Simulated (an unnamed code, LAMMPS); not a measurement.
# Structural relaxation of a frame of liquid 1,3,5-triphenylbenzene from 473 K (84 atoms), part 3 of 3

Wanted: the relaxed structure of a frame of liquid 1,3,5-triphenylbenzene from 473 K (84 atoms) and its electronic structure.

unnamed code; Kohn-Sham DFT, PBE+D3(BJ), PAW (set soft_2), plane waves.

The cell: 48 C and 36 H. The network of contacts between molecules at the start is that of the classical potential that made the cell. The density was typed from a rule of thumb and may lie off the real one at this temperature. The Brillouin zone is sampled at Γ only, in a cell whose shortest periodic width is 10 Å.

So far, density (g/cm³): step 5 (structure statistics after relaxation) 1.03.

**6. Single point at the relaxed geometry**

One more single point at the end of the walk gives the fuller output and checks the residual forces.

Contents of input.yaml:

```yaml
crystal:
  lattice:
    - [9.95972, 0.0, 0.0]
    - [0.0, 9.95972, 0.0]
    - [0.0, 0.0, 9.95972]
  atoms:
    - { symbol: C, position: [0.21138, 0.84419, 0.9055] }
    - { symbol: C, position: [0.29727, 0.93821, 0.84735] }
    - { symbol: C, position: [0.28687, 0.07383, 0.88078] }
    - { symbol: C, position: [0.1887, 0.11512, 0.9717] }
    - { symbol: C, position: [0.10348, 0.02115, 0.03059] }
    - { symbol: C, position: [0.11422, 0.88379, 0.99976] }
    - { symbol: C, position: [0.02869, 0.78434, 0.06986] }
    - { symbol: C, position: [0.99984, 0.80307, 0.20632] }
    - { symbol: C, position: [0.9141, 0.7161, 0.27593] }
    - { symbol: C, position: [0.8822, 0.74564, 0.41806] }
    - { symbol: C, position: [0.98529, 0.77142, 0.51065] }
    - { symbol: C, position: [0.95616, 0.81062, 0.6417] }
    - { symbol: C, position: [0.8229, 0.82511, 0.68253] }
    - { symbol: C, position: [0.71946, 0.79831, 0.59177] }
    - { symbol: C, position: [0.7485, 0.75811, 0.46085] }
    - { symbol: C, position: [0.8592, 0.60602, 0.20792] }
    - { symbol: C, position: [0.8896, 0.58174, 0.07238] }
    - { symbol: C, position: [0.83373, 0.46267, 0.00266] }
    - { symbol: C, position: [0.90785, 0.39511, 0.90325] }
    - { symbol: C, position: [0.8567, 0.28131, 0.83977] }
    - { symbol: C, position: [0.72975, 0.23267, 0.8741] }
    - { symbol: C, position: [0.65463, 0.29872, 0.97242] }
    - { symbol: C, position: [0.70596, 0.41251, 0.03576] }
    - { symbol: C, position: [0.97383, 0.67234, 0.00433] }
    - { symbol: H, position: [0.22242, 0.73781, 0.88169] }
    - { symbol: H, position: [0.37475, 0.90534, 0.77737] }
    - { symbol: H, position: [0.3544, 0.14703, 0.83558] }
    - { symbol: H, position: [0.17762, 0.22108, 0.99679] }
    - { symbol: H, position: [0.02658, 0.05505, 0.10076] }
    - { symbol: H, position: [0.04321, 0.88874, 0.25897] }
    - { symbol: H, position: [0.08943, 0.76071, 0.47853] }
    - { symbol: H, position: [0.03748, 0.83257, 0.71151] }
    - { symbol: H, position: [0.80016, 0.85837, 0.78432] }
    - { symbol: H, position: [0.61511, 0.80973, 0.62216] }
    - { symbol: H, position: [0.66727, 0.74099, 0.38959] }
    - { symbol: H, position: [0.79606, 0.53552, 0.26294] }
    - { symbol: H, position: [0.00814, 0.43047, 0.87707] }
    - { symbol: H, position: [0.91679, 0.22997, 0.76409] }
    - { symbol: H, position: [0.69019, 0.1431, 0.82512] }
    - { symbol: H, position: [0.55605, 0.26046, 0.00084] }
    - { symbol: H, position: [0.64617, 0.46363, 0.11192] }
    - { symbol: H, position: [0.99251, 0.65795, 0.89748] }
    - { symbol: C, position: [0.67615, 0.96979, 0.14354] }
    - { symbol: C, position: [0.62984, 0.85675, 0.07546] }
    - { symbol: C, position: [0.49979, 0.80973, 0.09783] }
    - { symbol: C, position: [0.4161, 0.87789, 0.18718] }
    - { symbol: C, position: [0.46288, 0.99007, 0.25625] }
    - { symbol: C, position: [0.59455, 0.03701, 0.23698] }
    - { symbol: C, position: [0.64791, 0.14947, 0.31822] }
    - { symbol: C, position: [0.78283, 0.14838, 0.35744] }
    - { symbol: C, position: [0.83752, 0.2474, 0.44133] }
    - { symbol: C, position: [0.98037, 0.24149, 0.48171] }
    - { symbol: C, position: [0.04968, 0.1185, 0.48254] }
    - { symbol: C, position: [0.18356, 0.11076, 0.5217] }
    - { symbol: C, position: [0.25194, 0.22615, 0.5621] }
    - { symbol: C, position: [0.18449, 0.34895, 0.56257] }
    - { symbol: C, position: [0.05073, 0.3569, 0.52234] }
    - { symbol: C, position: [0.75203, 0.34959, 0.48744] }
    - { symbol: C, position: [0.61728, 0.35515, 0.44752] }
    - { symbol: C, position: [0.52909, 0.46406, 0.49742] }
    - { symbol: C, position: [0.44631, 0.53593, 0.4089] }
    - { symbol: C, position: [0.36334, 0.63833, 0.45573] }
    - { symbol: C, position: [0.36021, 0.66958, 0.59231] }
    - { symbol: C, position: [0.44181, 0.59847, 0.68154] }
    - { symbol: C, position: [0.52632, 0.49721, 0.63452] }
    - { symbol: C, position: [0.56605, 0.25565, 0.36192] }
    - { symbol: H, position: [0.77706, 0.0068, 0.12343] }
    - { symbol: H, position: [0.69602, 0.80474, 0.00548] }
    - { symbol: H, position: [0.46321, 0.72123, 0.04483] }
    - { symbol: H, position: [0.31344, 0.84358, 0.20286] }
    - { symbol: H, position: [0.39755, 0.04041, 0.32826] }
    - { symbol: H, position: [0.84614, 0.06625, 0.32299] }
    - { symbol: H, position: [0.99664, 0.0265, 0.45733] }
    - { symbol: H, position: [0.23369, 0.01341, 0.52359] }
    - { symbol: H, position: [0.35654, 0.22091, 0.59369] }
    - { symbol: H, position: [0.23688, 0.43953, 0.59378] }
    - { symbol: H, position: [0.00113, 0.4544, 0.5213] }
    - { symbol: H, position: [0.78989, 0.42634, 0.55559] }
    - { symbol: H, position: [0.44869, 0.51237, 0.30197] }
    - { symbol: H, position: [0.30065, 0.69346, 0.3851] }
    - { symbol: H, position: [0.29378, 0.74845, 0.62895] }
    - { symbol: H, position: [0.44038, 0.62212, 0.78849] }
    - { symbol: H, position: [0.58964, 0.44186, 0.70472] }
    - { symbol: H, position: [0.46108, 0.26035, 0.33114] }
kpoints:
  mp_grid: { grid: [1, 1, 1] }
hamiltonian:
  xc: pbe
  dispersion: d3bj
scf:
  occupations: { method: fermi_dirac, width: 0.05 }
output:
  forces: true
  stress: true
  populations: true
  dos:
    method: { smearing: { sigma: 0.08 } }
    de: 0.1
    projected: { site_lists: { C: [C], H: [H] } }
  eigenvalues: true
  write_density: true
  write_potential: true
  volumetric_format: npy
  elf: true
```

The run is started by

```bash
dft run input.yaml --threads 4 --pin off --max-ram 8192MiB --backend cpu --events-out ev --progress --plain --runs-dir out
```

Numbers of over 12 decimals in the logs are rounded to 6 here.

The program printed:

```text
[...]
Crystal: 84 atoms, lattice volume = 987.965 Å³
Basis set: ecut = 420 eV, 19309 PW (Γ), exchange–correlation on 144×144×144 points (8 copies of the dense FFT grid, shifted against one another)
Bands: 198, of which v1, the nominal top of the filled ones, is band 114 counted from 1 (113 counted from 0)
Symmetry: 1 space group operations
[...]
k-points: 1
[...]
SCF iter   1: F=—  HF=-12622.422825 eV  |F-HF|=—  |Δ(HF+E_count)|=         —  Δρ=2.99e-3  dr2=1.38e-1  ethr=1.77e-3  ⟨swp⟩=6.0  Hψ=908  notcnv=0  defer=44
[...]
SCF iter   9: F=-12622.418674 eV  HF=-12622.418674 eV  |F-HF|=7.22e-8  |Δ(HF+E_count)|=   1.32e-7  Δρ=2.27e-6  dr2=7.53e-8  ethr=4.39e-11  ⟨swp⟩=21.0  Hψ=1799  notcnv=0
SCF 1 converged in 9 iterations: F = -12622.418674 eV  dr2 = 7.53e-8
[...]
WARN: The input density's exchange-correlation potential varies sharply where the density is thin. Do not read a vacuum level from v_tot or v_xc, or from such a field of the output density. On a cell that repeats whose density bears no net charge and no dipole along the vacuum's axis use v_es (v_loc + v_h of the components); [...]
SCF converged after 9 iterations
Free energy (F): -12622.418674 eV
[...]
Internal energy: -12622.418674 eV  (E = F + TS)
E sigma→0 (E₀):  -12622.418674 eV
Fermi energy:    1.348011 eV
[...]
--- Forces (eV/Å), atoms counted from 1 ---
  atom   1  C     -0.00676140     0.00195649     0.00590333
  atom   2  C      0.00361442    -0.00064034    -0.00007850
  atom   3  C     -0.00172142     0.00035762    -0.00428377
  atom   4  C     -0.00130420    -0.00063983     0.00468101
  atom   5  C      0.00042758     0.00208079    -0.00203229
  atom   6  C     -0.00089501    -0.00405258    -0.00570409
  atom   7  C      0.00326260     0.00182509     0.00189971
  atom   8  C      0.00030746    -0.00136597     0.00297193
  atom   9  C      0.00774568    -0.00044379    -0.00114621
  atom  10  C     -0.00996167    -0.00055654    -0.01276941
  atom  11  C      0.01630277    -0.00031304     0.00483993
  atom  12  C      0.01708744    -0.00436837     0.00018302
  atom  13  C     -0.00156883     0.00987104     0.02109420
  atom  14  C     -0.01231787    -0.00664289    -0.01195830
[...]
atom  83  H     -0.00138955     0.00193703    -0.00280898
  atom  84  H     -0.00026996    -0.00100953    -0.00044912
  max |Σ_I F_I| component: 2.20e-5 eV/Å
--- Stress (GPa, compression-positive) ---
       -0.173831       0.128065       0.043655
        0.128067      -0.269566      -0.040105
        0.043657      -0.040103      -0.256446
  P = ⅓ Tr σ = -0.2333 GPa (-2.333 kbar)
--- Band table (eV) ---
[...]
--- Löwdin populations: 84 sites ---
  site symbol       q [e]
     0      C      4.1443
     1      C      4.1221
     2      C      4.1156
[...]
83      H      0.8075
  spilling = 0.012150 (of n_electrons = 228.000000)
```

Wall time 3.1 s (4 threads of AMD EPYC 9R45, shared host); peak memory 1 GiB.

The program notes that the exchange-correlation potential is rough where the density is thin.

The run gave:

```
free energy                                      : -12622.4187 eV
free energy per atom                             : -150.2669 eV/atom
SCF cycles                                       : 9
pressure                                         : -0.2333 GPa
r.m.s. force component                           : 0.00657 eV/Å
longest force                                    : 0.04195 eV/Å
Fermi energy                                     : 1.348 eV
gap (highest filled to lowest empty level) : 3.389 eV
spilling of the projection                       : 0.01215
```

Löwdin charges by element (they lack the spilled electrons, 0.033 e an atom on average):

```
element  coordination  atoms  mean charge (e)  spread   least    most
      C           all     48          -0.0861  0.0751  -0.149  0.0521
      H           all     36            0.192  0.0071   0.178   0.206
```

Density of states as counts of states in windows of 1 eV (from the Fermi level), total and the larger projections:

```
from (eV)  to (eV)  total   C p  H s
      -10       -9    4.2   3.1  0.8
       -9       -8   12.8   8.2  3.1
       -8       -7   22.6  15.9  3.9
       -7       -6   28.6  22.3  5.3
       -6       -5   19.8  17.2  2.2
       -5       -4   27.3  21.4  5.6
       -4       -3    8.9   8.6  0.3
       -3       -2   17.3  17.2  0.0
       -2       -1    6.7   6.6  0.0
       -1        1    0.0   0.0  0.0
        1        2    7.9   7.5  0.1
        2        3   18.0  15.0  1.0
        3        4   10.2   7.2  0.8
        4        5   13.2   1.8  4.1
```

The curve was stored every 0.10 eV, coarse against its broadening of 0.08 eV, so these counts are rough.

Between -19 and -10 eV lie 80 more states.

The levels nearest the highest filled one (over half full), pooled over k-points and spins:

```
level less the highest filled one (eV)  occupation
                                -0.593           2
                                -0.577           2
                                -0.283           2
                                -0.110           2
                               -0.0527           2
                                     0           2
                                  3.39           0
                                  3.52           0
                                  3.58           0
                                  3.64           0
                                  3.99           0
                                  4.10           0
```

Valence density in the ac plane at fractional y = 0.241, with atoms of C and H within 0.2 Å of it. It is the smooth field of the valence electrons, not physical close to the nuclei.

Ten even steps from '0' (0.0 e/Å³) to '9' (1.9 e/Å³), each cell a mean:
```
0000231000000013455542100000
0000010000000001135885321100
0000000000000000014899864210
0000000000000000002579987520
0000000000000000001234458851
0000000000000000000001124851
0000000000000000000000001210
0000000000000000000000000000
0000012333200000000000000000
1000147887510000000000000000
3210159985310000000000011123
8410135542100000000012334468
8510011110000001110013689999
4210000000000123431013799765
1000000000001357862112575311
0000000000003789983111221000
0000000000002445553111110000
0000000000000111111000000000
0000000000000000000000000000
0000000000000000000000000000
0000000000000000000000000000
0000000000000000000000000000
0000010000000001111100000000
0000342000000014543210000000
```
Columns run along a (10.0 Å), rows up along c (10.0 Å). Atoms in or near the plane, at fractional coordinates: C at (0.73, 0.87), H at (0.18, 0.00), H at (0.92, 0.76), H at (0.56, 0.00), C at (0.84, 0.44), C at (0.98, 0.48), C at (0.25, 0.56), C at (0.57, 0.36), H at (0.46, 0.33).

ELF in the ac plane at fractional y = 0.241, with atoms of C and H within 0.2 Å of it. It is the smooth field of the valence electrons, not physical close to the nuclei.

Values in units of 1e-1, 13 rows by 16 columns, each cell a mean:
```
0.2 3.4 9.2 8.6 2.7 0.2 0.2 2.7 8.9 8.1 6.9 8.3 5.8 4.3 4.3 2.5
0.5 0.4 2.4 1.5 0.6 4.0 3.5 0.2 1.2 2.1 5.7 3.7 6.4 7.4 6.2 4.5
2.9 0.0 0.1 0.1 0.7 3.7 3.4 0.2 0.1 1.2 4.8 5.7 6.3 6.7 9.3 9.0
1.6 0.1 0.7 1.7 1.3 1.4 1.0 0.1 0.0 0.2 1.3 1.7 1.5 4.9 9.0 7.6
0.9 0.3 2.8 6.2 6.3 8.8 8.9 2.5 0.0 0.1 0.2 0.4 0.4 0.4 0.9 1.1
4.8 1.0 2.6 5.3 4.1 9.4 9.3 2.0 0.4 1.3 1.6 3.0 4.4 3.2 3.7 5.6
4.3 2.2 0.9 4.8 5.9 5.5 2.4 0.7 3.6 5.1 2.2 2.6 6.5 5.0 8.3 3.6
6.0 2.7 0.2 1.3 2.6 0.8 2.4 6.5 6.2 5.5 3.2 0.9 5.1 4.1 7.0 6.2
2.5 1.1 0.1 0.1 0.1 0.8 8.3 9.9 7.5 4.9 6.3 2.7 5.3 7.2 3.8 1.8
0.1 0.1 0.0 0.0 0.0 0.6 5.6 7.7 5.0 5.5 6.0 3.8 3.6 3.5 1.3 0.1
0.0 0.0 0.1 0.2 0.1 0.0 0.2 0.5 0.4 0.7 1.0 0.6 0.4 0.3 0.1 0.0
0.0 0.6 4.4 5.5 2.3 0.2 0.0 0.7 3.2 3.2 2.0 1.8 0.6 0.0 0.0 0.0
0.1 4.3 9.8 9.8 5.7 0.4 0.1 5.3 9.9 9.5 6.7 5.9 2.4 0.3 0.4 0.3
```
Columns run along a (10.0 Å), rows up along c (10.0 Å). Atoms in or near the plane, at fractional coordinates: C at (0.73, 0.87), H at (0.18, 0.00), H at (0.92, 0.76), H at (0.56, 0.00), C at (0.84, 0.44), C at (0.98, 0.48), C at (0.25, 0.56), C at (0.57, 0.36), H at (0.46, 0.33).

Mean Löwdin charges: C -0.09, H +0.19 e (they miss 1.2 % of the electrons, so they add up to more than the cell's charge). The largest share in the top eV of filled states is C p (100 % of the projected weight), and in the lowest eV of empty states C p (98 % of the projected weight).

Local excerpt of 9 atoms (numbers count through the whole input) about H70, picked at random; x, y, z are measured from there.

```
atom      x      y      z  distance (Å)  bonds  Löwdin charge (e)
 H70   0.00   0.00   0.00          0.00      1               0.19
 C46   1.02   0.34  -0.16          1.09      3              -0.12
 C47   1.49   1.46   0.53          2.15      3              -0.13
 C45   1.86  -0.34  -1.05          2.16      3              -0.13
 H80  -0.13  -1.50   1.82          2.36      1               0.19
 H71   0.84   1.96   1.25          2.47      1               0.19
 H69   1.49  -1.22  -1.57          2.49      1               0.19
 H30  -2.69   0.45   0.56          2.79      1               0.18
  C6  -1.98   0.40  -2.02          2.86      3               0.04
```

The column of bonds counts only the pairs C-C within 1.85 Å, C-H within 1.34 Å; other neighbours, such as metal atoms beside each other in a compound, aren't counted, and periodic images can show an atom twice.

**7. Other settings**

Changed here: scf.algorithm = "density_mixing", scf.mixing.algorithm = "msr1", scf.mixing.beta = 0.5, scf.occupations.method = "cold" and scf.occupations.width = 0.1.

Contents of input.yaml:

```yaml
crystal:
  lattice:
    - [9.95972, 0.0, 0.0]
    - [0.0, 9.95972, 0.0]
    - [0.0, 0.0, 9.95972]
  atoms:
    [... the 84 atom lines of step 3 ...]
kpoints:
  mp_grid: { grid: [1, 1, 1] }
hamiltonian:
  xc: pbe
  dispersion: d3bj
scf:
  occupations: { method: cold, width: 0.1 }
  algorithm: density_mixing
  mixing: { algorithm: msr1, beta: 0.5 }
output:
  forces: true
  stress: true
  populations: true
  dos:
    method: { smearing: { sigma: 0.15 } }
    de: 0.1
    projected: { site_lists: { C: [C], H: [H] } }
  eigenvalues: true
```

The program printed:

```text
[...]
Crystal: 84 atoms, lattice volume = 987.965 Å³
Basis set: ecut = 420 eV, 19309 PW (Γ), exchange–correlation on 144×144×144 points (8 copies of the dense FFT grid, shifted against one another)
Bands: 198, of which v1, the nominal top of the filled ones, is band 114 counted from 1 (113 counted from 0)
Symmetry: 1 space group operations
[...]
k-points: 1
[...]
SCF iter   1: F=—  HF=-12615.908102 eV  |F-HF|=—  |Δ(HF+E_count)|=         —  Δρ=3.47e-3  dr2=1.59e-1  ethr=1.77e-3  ⟨swp⟩=6.0  Hψ=911  notcnv=0  defer=43
[...]
SCF iter   9: F=—  HF=-12615.899398 eV  |F-HF|=—  |Δ(HF+E_count)|=   1.84e-7  S|Δr|=    0.00e0  Δρ=2.52e-6  dr2=1.03e-7  ethr=4.39e-11  ⟨swp⟩=17.0  Hψ=1360  notcnv=0
SCF iter  10: F=-12615.899398 eV  HF=-12615.899398 eV  |F-HF|=1.18e-8  |Δ(HF+E_count)|=   4.97e-8  S|Δr|=    0.00e0  Δρ=7.93e-7  dr2=1.11e-8  ethr=4.39e-11  ⟨swp⟩=5.0  Hψ=718  notcnv=0
SCF 1 converged in 10 iterations: F = -12615.899398 eV  dr2 = 1.11e-8
[...]
SCF converged after 10 iterations
Stability not checked: this state was not tested for a lower state beside it, because cold or Methfessel-Paxton smearing, or corrected tetrahedra, fill the levels in a way that the test cannot read (fill_not_monotonic; see scf.lower_state_search)
Free energy (F): -12615.899398 eV
[...]
Internal energy: -12615.899398 eV  (E = F + TS)
E sigma→0 (E₀):  -12615.899398 eV
Fermi energy:    1.427948 eV
Step filling:    the computed levels leave a gap of 3.1306 eV = 31.3 smearing widths at the electron count; against every level under it full and every level over it empty, smearing changes F+E_penalty+E_count by +7.22e-110 meV and its σ→0 estimate by -1.46e-105 meV
[...]
Σ components = -12615.899398   (vs F -12615.899398, Δ=0.00e0)
--- Forces (eV/Å), atoms counted from 1 ---
  atom   1  C     -0.25602689     3.17848558     0.41573976
  atom   2  C      0.92106077    -0.86775016     0.51653477
  atom   3  C     -2.78505634     0.58697573     0.19325581
  atom   4  C      2.99870839     1.08559700    -1.65728549
[...]
atom  84  H     -1.18213659     0.01266088    -0.31706545
  max |Σ_I F_I| component: 3.01e-5 eV/Å
--- Stress (GPa, compression-positive) ---
        3.738276       2.116870      -0.252030
        2.116873       4.592872      -1.483793
       -0.252028      -1.483790       2.430419
  P = ⅓ Tr σ = 3.5872 GPa (35.872 kbar)
--- Band table (eV) ---
[...]
--- Löwdin populations: 84 sites ---
  site symbol       q [e]
     0      C      4.1614
     1      C      4.1229
     2      C      4.1348
[...]
83      H      0.7951
  spilling = 0.012466 (of n_electrons = 228.000000)
```

Run time: 3.2 s. Hardware: 4 threads; peak memory 1 GiB.

Geometry and reference: those of the single point at the start.

Forces differ from those of the single point at the start by 0 meV/Å r.m.s., 0 % of their size. The change had no effect here: energy, forces and cycles are those of the reference.

**8. Summary of results**

```json
{"energy change in the relaxation": "-77.61 meV/atom", "r.m.s. displacement": "0.501 Å", "largest displacement": "1.286 Å", "free energy per atom": "-150.2669 eV/atom", "pressure": "-0.2333 GPa", "r.m.s. force component": "0.00657 eV/Å", "gap (highest filled to lowest empty level)": "3.389 eV", "wall time of the 4 DFT runs": "34 s"}
```

In words: Relaxation lowers the energy by 77.6 meV/atom and moves atoms by 0.50 Å r.m.s.; the r.m.s. force component goes from 1.4 to 0.0066 eV/Å, the pressure goes from 3.6 to -0.23 GPa, and the gap from 3.13 to 3.39 eV. By the final cutoffs no bond was broken or made. First to last step the energy falls by 6.519 eV; the largest move, 1.29 Å, is that of H77. The C-H bonds change most in mean length: from 1.068 Å (spread 0.041) to 1.090 Å (spread 0.001). Counting bonds as in the table, all C atoms have 3 and all H atoms have 1 bonded neighbour. The highest filled and lowest empty levels differ by 3.39 eV (at Γ alone); a semilocal functional tends to put such gaps too low. In a disordered cell it changes from sample to sample and from frame to frame.

Caveats: The network of contacts between molecules at the start is that of the classical potential that made the cell; in DFT atoms moved by 0.50 Å r.m.s.

[Logs are printed without paths, hosts, clocks, repeated set-up lines and the standing remarks that a program may print on its own settings, such as how far it seeks lower states.]

[Hosts, paths, dates, database ids (printed as entryN), source tags and the programs' standing remarks are cut or masked in the printed files.]
